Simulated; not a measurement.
# Σ9 (221) boundary in fcc Al: structure and resistance, part 2 of 3

Wanted: what the Σ9 (221) boundary in fcc Al costs an interconnect.

unnamed code; plane-wave DFT, LDA, PAW files; relaxation of a bicrystal slab with its lowest layers held; PAW set soft_1 (the session's first sound run).

So far. Step 2 (Relaxing the bicrystal): The largest force component on a free atom ends at 0.020 eV/Å, under the tolerance of 0.03, after 8 steps.

**3. Transmission across the boundary**

Bulk layers of each grain are laid under and over the relaxed boundary, and a lead is named in the middle of each, away from the free faces. The mesh across the current, 22×8, is finer than the density's, because channels open and close sharply across the zone. Energies from -0.1 to 0.1 eV in steps of 0.05 eV are too few for the program's thermal sum, so it prints no conductance; for a metal the transmission near the Fermi level serves, at a fraction of the cost.

This step: plane-wave DFT, LDA, PAW files; ballistic transport by layer matching (Landauer), zero bias; boundary relaxed in a short slab, bulk layers laid on; PAW set soft_1.

System of this step: Σ9 (221) boundary in fcc Al. The cell holds 64 atoms: 64 Al. Cell: a = 2.862 Å, b = 8.587 Å, c = 50.546 Å, α = 90.0°, β = 90.0°, γ = 90.0°. It derives from Al. Regions: lower grain, 26 atoms (26 Al); boundary, 17 atoms (17 Al); upper grain, 21 atoms (21 Al). Vacuum lies along c.

input.yaml

```yaml
crystal:
  lattice:
    - [2.862347037, 0.0, 0.0]
    - [0.0, 8.5870411111, 0.0]
    - [0.0, 0.0, 50.5457181391]
  atoms:
    - { symbol: Al, position: [-17.0, -9.4444444443, 0.079136278] }
    - { symbol: Al, position: [-16.5, -9.1666666666, 0.0924838312] }
    - { symbol: Al, position: [-16.0, -8.8888888888, 0.1058313845] }
    - { symbol: Al, position: [-15.5, -8.611111111, 0.1191789378] }
    - { symbol: Al, position: [-15.0, -8.3333333332, 0.1325264911] }
    - { symbol: Al, position: [-14.5, -8.0555555555, 0.1458740444] }
    - { symbol: Al, position: [-14.0, -7.7777777777, 0.1592215977] }
    - { symbol: Al, position: [-13.5, -7.4999999999, 0.172569151] }
    - { symbol: Al, position: [-13.0, -7.2222222221, 0.1859167043] }
    - { symbol: Al, position: [-12.5, -6.9444444444, 0.1992642576] }
    - { symbol: Al, position: [-12.0, -6.6666666666, 0.2126118109] }
    - { symbol: Al, position: [-11.5, -6.3888888888, 0.2259593642] }
    - { symbol: Al, position: [-11.0, -6.111111111, 0.2393069175] }
    - { symbol: Al, position: [-10.5, -5.8333333333, 0.2526544708] }
    - { symbol: Al, position: [-10.0, -5.5555555555, 0.2660020241] }
    - { symbol: Al, position: [-9.5, -5.2777777777, 0.2793495774] }
    - { symbol: Al, position: [-9.0, -4.9999999999, 0.2926971307] }
    - { symbol: Al, position: [-8.5, -4.7222222222, 0.306044684] }
    - { symbol: Al, position: [-8.0, -4.4444444444, 0.3193922373] }
    - { symbol: Al, position: [-7.5, -4.1666666666, 0.3327397906] }
    - { symbol: Al, position: [-7.0, -3.8888888888, 0.3460873439] }
    - { symbol: Al, position: [-6.5, -3.6111111111, 0.3594348971] }
    - { symbol: Al, position: [-6.0, -3.3333333333, 0.3727824504] }
    - { symbol: Al, position: [-5.5, -3.0555555555, 0.3861300037] }
    - { symbol: Al, position: [-5.0, -2.7777777777, 0.399477557] }
    - { symbol: Al, position: [-4.5, -2.5, 0.4128251103] }
    - { symbol: Al, position: [0.0, 0.7777777778, 0.4261726636] }
    - { symbol: Al, position: [0.5, 0.0541182869, 0.4390079882] }
    - { symbol: Al, position: [1.0, 0.3333095768, 0.4504985088] }
    - { symbol: Al, position: [0.5, 0.6184083781, 0.4645024048] }
    - { symbol: Al, position: [0.0, 0.885382564, 0.4774268295] }
    - { symbol: Al, position: [0.5, 0.1804687984, 0.4903993409] }
    - { symbol: Al, position: [0.0, 0.4554637456, 0.5008812523] }
    - { symbol: Al, position: [0.5, 0.7167135158, 0.5283232756] }
    - { symbol: Al, position: [0.0, 0.0038067029, 0.5259989141] }
    - { symbol: Al, position: [0.0, 0.4504859303, 0.5523586537] }
    - { symbol: Al, position: [0.5, 0.1780195138, 0.5618899689] }
    - { symbol: Al, position: [0.0, 0.8897156499, 0.5751710492] }
    - { symbol: Al, position: [0.5, 0.6234857795, 0.587778045] }
    - { symbol: Al, position: [1.0, 0.3409376641, 0.6029556022] }
    - { symbol: Al, position: [0.5, 0.0643770955, 0.613734691] }
    - { symbol: Al, position: [0.0, 0.7872238781, 0.6268882349] }
    - { symbol: Al, position: [0.5, 0.5070001248, 0.6405651029] }
    - { symbol: Al, position: [-5.0, -2.770777653, 0.6539126561] }
    - { symbol: Al, position: [-5.5, -3.0485554307, 0.6672602094] }
    - { symbol: Al, position: [-6.0, -3.3263332085, 0.6806077627] }
    - { symbol: Al, position: [-6.5, -3.6041109863, 0.693955316] }
    - { symbol: Al, position: [-7.0, -3.8818887641, 0.7073028693] }
    - { symbol: Al, position: [-7.5, -4.1596665418, 0.7206504226] }
    - { symbol: Al, position: [-8.0, -4.4374443196, 0.7339979759] }
    - { symbol: Al, position: [-8.5, -4.7152220974, 0.7473455292] }
    - { symbol: Al, position: [-9.0, -4.9929998752, 0.7606930825] }
    - { symbol: Al, position: [-9.5, -5.2707776529, 0.7740406358] }
    - { symbol: Al, position: [-10.0, -5.5485554307, 0.7873881891] }
    - { symbol: Al, position: [-10.5, -5.8263332085, 0.8007357424] }
    - { symbol: Al, position: [-11.0, -6.1041109863, 0.8140832957] }
    - { symbol: Al, position: [-11.5, -6.381888764, 0.827430849] }
    - { symbol: Al, position: [-12.0, -6.6596665418, 0.8407784023] }
    - { symbol: Al, position: [-12.5, -6.9374443196, 0.8541259556] }
    - { symbol: Al, position: [-13.0, -7.2152220974, 0.8674735089] }
    - { symbol: Al, position: [-13.5, -7.4929998751, 0.8808210622] }
    - { symbol: Al, position: [-14.0, -7.7707776529, 0.8941686155] }
    - { symbol: Al, position: [-14.5, -8.0485554307, 0.9075161688] }
    - { symbol: Al, position: [-15.0, -8.3263332085, 0.920863722] }
kpoints:
  mp_grid: { grid: [9, 3, 1] }
hamiltonian:
  xc: lda
  pseudopotentials: { kind: paw, paw: { folder: soft_1 }, xc_functional: pbe }
scf:
  occupations: { method: fermi_dirac, width: 0.1 }
output:
  transmission:
    leads: [[14, 15], [52, 53]]
    kmesh: [22, 8]
    e_range: [-0.1, 0.1]
    de: 0.05
  write_potential: true
  write_density: true
  volumetric_format: npy
  elf: true
```

The run is started by

```bash
dft run input.yaml --threads 4 --pin off --max-ram 15360MiB --backend cpu --events-out ev --progress --plain --runs-dir out
```

Numbers of over 12 decimals in the logs are rounded to 6 here.

The program printed:

```text
[...]
Crystal: 64 atoms, lattice volume = 1242.368 Å³
Basis set: ecut = 420 eV, 24245 PW (Γ)
Bands: 160, of which v1, the nominal top of the filled ones, is band 96 counted from 1 (95 counted from 0)
Symmetry: 2 space group operations
[...]
k-points: 10 of 27 (time reversal used)
[...]
SCF iter   1: F=—  HF=-32825.143635 eV  |F-HF|=—  |Δ(HF+E_count)|=         —  Δρ=2.11e-2  dr2=1.54e2  ethr=3.10e-3  ⟨swp⟩=8.1  Hψ=8923  notcnv=0  defer=91
[...]
SCF iter   9: F=-32819.207208 eV  HF=-32819.207208 eV  |F-HF|=6.54e-9  |Δ(HF+E_count)|=   1.53e-8  Δρ=3.18e-7  dr2=7.82e-9  ethr=5.21e-11  ⟨swp⟩=29.8  Hψ=9284  notcnv=0
SCF 1 converged in 9 iterations: F = -32819.207208 eV  dr2 = 7.82e-9
[...]
transmission: 228 of 2280 steps passed
transmission: 456 of 2280 steps passed
[...]
transmission: 2280 of 2280 steps passed
SCF converged after 9 iterations
Free energy (F): -32819.207208 eV
[...]
Internal energy: -32818.194067 eV  (E = F + TS)
E sigma→0 (E₀):  -32818.700637 eV
Entropy (-TS):   -1.013141 eV (-15.830 meV/atom)
Fermi energy:    5.979609 eV
[...]
--- Band table (eV; the first three rows and the last of 10) ---
  k-point 0: bands = [... 92 lower, 5.7058, 5.8450, 5.9395, 6.0228, 6.2532, 6.3383, 6.3680, 6.4787, ... 60 higher]
  k-point 1: bands = [... 92 lower, 6.1960, 6.3607, 6.4576, 6.5515, 6.5922, 6.7306, 6.8958, 6.9628, ... 60 higher]
  k-point 2: bands = [... 92 lower, 5.8974, 6.0420, 6.1409, 6.2111, 6.4289, 6.5342, 6.5679, 6.6669, ... 60 higher]
  k-point 9: bands = [... 92 lower, 5.0019, 5.0391, 5.0974, 5.1413, 5.2201, 5.2865, 5.3178, 5.4572, ... 60 higher]
--- Transmission ---
  basis      : 217 plane waves across, 38 finite elements along
  points     : 60, standing for a mesh of 22 x 8
  energies   : 5 from -0.100000 to 0.100000 eV about the Fermi level, 0.050000 eV apart; the leads are filled to 0.000000 eV, and channels, transmission and decay are at 0.000000 eV
  crystal 0  : Al4, at the sites [14, 15], period 2.6986 Å, over 18.22 Å; its Hamiltonian steps by up to 34.8 meV: too much for a lead, lay more layers or, if its atoms are ordered, name the step of that order
    offset         : up to 0.0000 Å between an atom of the period and one for which it stands
    channels       : 4.687500e0 a spin
    conductance    : none, the energies end too early or step too widely for 300 K: set another output.transmission.e_range or a lower de, or, where they end at an eighth of basis.ecutwfc, a higher one
[...]
channels       : 4.642045e0 a spin
[...]
junction   : crystal 0 to crystal 1, 13.11 to 37.44 Å
    transmission   : 3.119033e0 a spin
[...]
```

Wall time 8.7 min (4 threads of Arm Neoverse V1, shared host); peak memory 4.6 GiB.

This step gave:

- free energy: -32819.2072 eV
- energy at zero smearing: -32818.7006 eV
- Fermi energy: 5.980 eV
- cell area: 24.58 Å²
- transmission per spin nearest the Fermi level: 3.119
- open channels per spin nearest the Fermi level: 4.688
- open channels per spin, upper lead: 4.642
- step of the lead's potential: 34.8 meV
- step of the upper lead's potential: 37.4 meV

Per spin. The transmission, zone mean by energy, zero at the Fermi level:

```csv
energy (eV),"transmission, zone mean"
-0.1000,3.11
-0.0500,3.14
0.0000,3.12
0.0500,3.20
0.1000,3.23
```

Per spin. Table of open channels, zone mean by energy, zero at the Fermi level:

```csv
energy (eV),lead,upper lead
-0.1000,4.60,4.60
-0.0500,4.57,4.59
0.0000,4.69,4.64
0.0500,4.80,4.78
0.1000,4.81,4.84
```

Transmission over k1 and k2. At 0.0000 eV from the Fermi level.

Values, 8 rows by 16 columns, each cell a mean:
```
2.54 1.56 1.69 1.75 2.69 3.76 3.78 3.55 3.39 3.62 3.81 3.57 2.35 1.72 1.52 1.79
2.43 4.21 3.38 1.54 2.40 3.72 3.57 3.86 4.17 3.58 3.79 3.42 2.09 1.87 3.55 4.62
2.55 4.34 2.84 2.50 2.78 2.72 3.38 4.22 4.28 4.18 3.00 2.80 2.61 2.52 3.50 4.02
4.95 4.26 4.18 2.82 3.17 4.40 4.58 4.54 4.44 4.56 4.56 4.09 2.99 3.13 4.23 4.40
2.55 4.34 2.84 2.50 2.78 2.72 3.38 4.22 4.28 4.18 3.00 2.80 2.61 2.52 3.50 4.02
2.43 4.21 3.38 1.54 2.40 3.72 3.57 3.86 4.17 3.58 3.79 3.42 2.09 1.87 3.55 4.62
2.54 1.56 1.69 1.75 2.69 3.76 3.78 3.55 3.39 3.62 3.81 3.57 2.35 1.72 1.52 1.79
0.21 0.91 1.06 1.74 2.72 3.76 3.83 3.85 3.86 3.85 3.83 3.61 2.30 1.59 1.12 0.61
```
Columns: k1 (b1) from -0.5 to 0.455; rows upwards: k2 (b2) from -0.5 to 0.375.

Open channels over k1 and k2. At 0.0000 eV from the Fermi level.

Ten even steps from '0' (2.00) to '9' (8.00):
```
6613515333333333515316
3966513553555355315669
3585533335555533335585
6688563555555555365886
3585533335555533335585
3966513553555355315669
6613515333333333515316
3330333333333333333033
```
Columns: k1 (b1) from -0.5 to 0.455; rows upwards: k2 (b2) from -0.5 to 0.375.

ELF in the cb plane at fractional x = 0.000, with atoms of Al within 0.2 Å of it. It is the smooth field of the valence electrons, not physical close to the nuclei.

Ten even steps from '0' (0.00 × 1e-1) to '9' (8.75 × 1e-1), each cell a mean:
```
54456666741015777422576665433357775310000000
42235666664357675121476666544457765320000000
42235665555666675131366765456556765321000000
53345665333566666312576741136666776532100000
55556664322466666556766622326766777764210000
24666664323466644456666631136766445886421000
11576666544566532245666653367664122798631000
51576765566666532235665555676663173799741000
13677631157666543346664334566676225999741000
56767514137667655556654223466677768998631000
66667611147676435666654323566666677876420000
46666642367663112676665444566544444443210000
46665555676662231676765566566543211111000000
56654335666673113667621366666654210000000000
56653224566665456767313157667777531000000000
66653224566544566667412157666567753100000000
66665445666433356667632477652115874200000000
66765556665422356665555676751534774200000000
67522466665433456654345666762126864200000000
66212266666654566643234566665468864200000000
66222266675456666643234666555678754210000000
67422476751026766654345665433467764210000000
66556776731505767765556665322357765310000000
```
Columns run along c (16.0 Å, from fractional 0.68 to 1.00 of the cell), rows up along b (8.6 Å). Atoms in or near the plane, at fractional coordinates: Al at (0.71, 0.12), Al at (0.73, 0.56), Al at (0.76, 0.01), Al at (0.79, 0.45), Al at (0.81, 0.90), Al at (0.84, 0.34), Al at (0.87, 0.78), Al at (0.89, 0.23), Al at (0.92, 0.67).

Valence density in the cb plane at fractional x = 0.000, with atoms of Al within 0.2 Å of it. It is the smooth field of the valence electrons, not physical close to the nuclei.

Ten even steps from '0' (0.00 e/Å³) to '9' (0.21 e/Å³), each cell a mean:
```
76678888985369999867998887655689863100000000
65567888998899999534899899877789864210000000
65567888778999899523799999898888864210000000
76668987666788899756999985579988875310000000
98888987555788888999999963369989997521000000
78998887656789876788889974479999877641000000
35998898777789865568888997799998435752100000
24899999998888765568888788999998434752100000
57999975699888876678987667888899656742000000
99999952379999988788886556788889876531000000
89889953489999879988886556789876654310000000
78889987899997447998888767888764332100000000
78888889999996336999999988888753211000000000
78987667888998557999975799888764210000000000
88876556788889899999842499889985310000000000
88876556898777899889843599999887421000000000
88887667898755678889976899996446531000000000
99999888888655678888889999995236631000000000
99966898888765679976678888996457631000000000
99633699899887789875557888898899631000000000
99633699999889888875557898778898632100000000
89866899995469988887667898666788642100000000
88899999973248999998888887655678753100000000
```
Columns run along c (16.0 Å, from fractional 0.68 to 1.00 of the cell), rows up along b (8.6 Å). Atoms in or near the plane, at fractional coordinates: Al at (0.71, 0.12), Al at (0.73, 0.56), Al at (0.76, 0.01), Al at (0.79, 0.45), Al at (0.81, 0.90), Al at (0.84, 0.34), Al at (0.87, 0.78), Al at (0.89, 0.23), Al at (0.92, 0.67).

Electrostatic potential energy in the cb plane at fractional x = 0.000, with atoms of Al within 0.2 Å of it. With pseudopotentials it is smooth inside the atoms' cores, unlike the true potential.

Ten even steps from '0' (-11 eV) to '9' (10 eV), each cell a mean:
```
88877788503621674000268888888877789999999999
88988888740015761296047876678877889999999999
88988778876567861397047631136888889999999999
78888778888888873021157403303788778899999999
45788778898888886322577319922786545789999999
00478888888877888777787306713763000479999999
83168877788877888888888610015750483068999999
95057631257888889988788765567750795058999999
30266203115888888887778888888861130268999999
13676149704776556788788898888875212589999999
67886128504762001588888898877888767899999999
88887400026730661378877788877889989999999999
88788754467721992277532368888889999999999999
87788887788740340376102027888889999999999999
87788998888863003675069406876567899999999999
88888988777887667885059406751003789999999999
88777888777888888886201037621640589999999999
77533578888899888887643477614980479999999999
75111057888888887788877788721530589999999999
73178127876667887788988888752014789999999999
73188127741015788888988778876567899999999999
75011047502511688778888777888888899999999999
87522577407950677534678878899888889999999999
```
Columns run along c (16.0 Å, from fractional 0.68 to 1.00 of the cell; values clipped at the 3rd and 97th percentile), rows up along b (8.6 Å). Atoms in or near the plane, at fractional coordinates: Al at (0.71, 0.12), Al at (0.73, 0.56), Al at (0.76, 0.01), Al at (0.79, 0.45), Al at (0.81, 0.90), Al at (0.84, 0.34), Al at (0.87, 0.78), Al at (0.89, 0.23), Al at (0.92, 0.67).

Over the solved energies the transmission per spin lies between 3.11 and 3.23, out of 4.69 channels of the lead on average (up to 4.81). The log calls the step of a lead's potential too much.

**4. Specific resistance**

This step: plane-wave DFT, LDA, PAW files; ballistic transport by layer matching (Landauer), zero bias; specific resistance of the boundary; PAW set soft_1.

Numbers from this step:

* area resistance: 0.3277 fΩ m²
* T over the leads' mean channel count: 0.6736

Averaged over the energies near the Fermi level, 67.4 % of the channels pass, which makes 0.328 fΩ m².

By hand, with T and the leads' channels N averaged over the energies near the Fermi level: RA = A (h/2e²)(1/T − ½[1/N₁ + 1/N₂]) = 24.58×10⁻²⁰ m² × 12 906 Ω × (1/3.160 − ½[1/4.694 + 1/4.688]) = 0.328 fΩ m².

(Part 2 of 3 ends here.)

[Logs are printed without paths, hosts, clocks, repeated set-up lines and the standing remarks that a program may print on its own settings, such as how far it seeks lower states.]

[Hosts, paths, dates, database ids (printed as entryN), source tags and the programs' standing remarks are cut or masked in the printed files.]
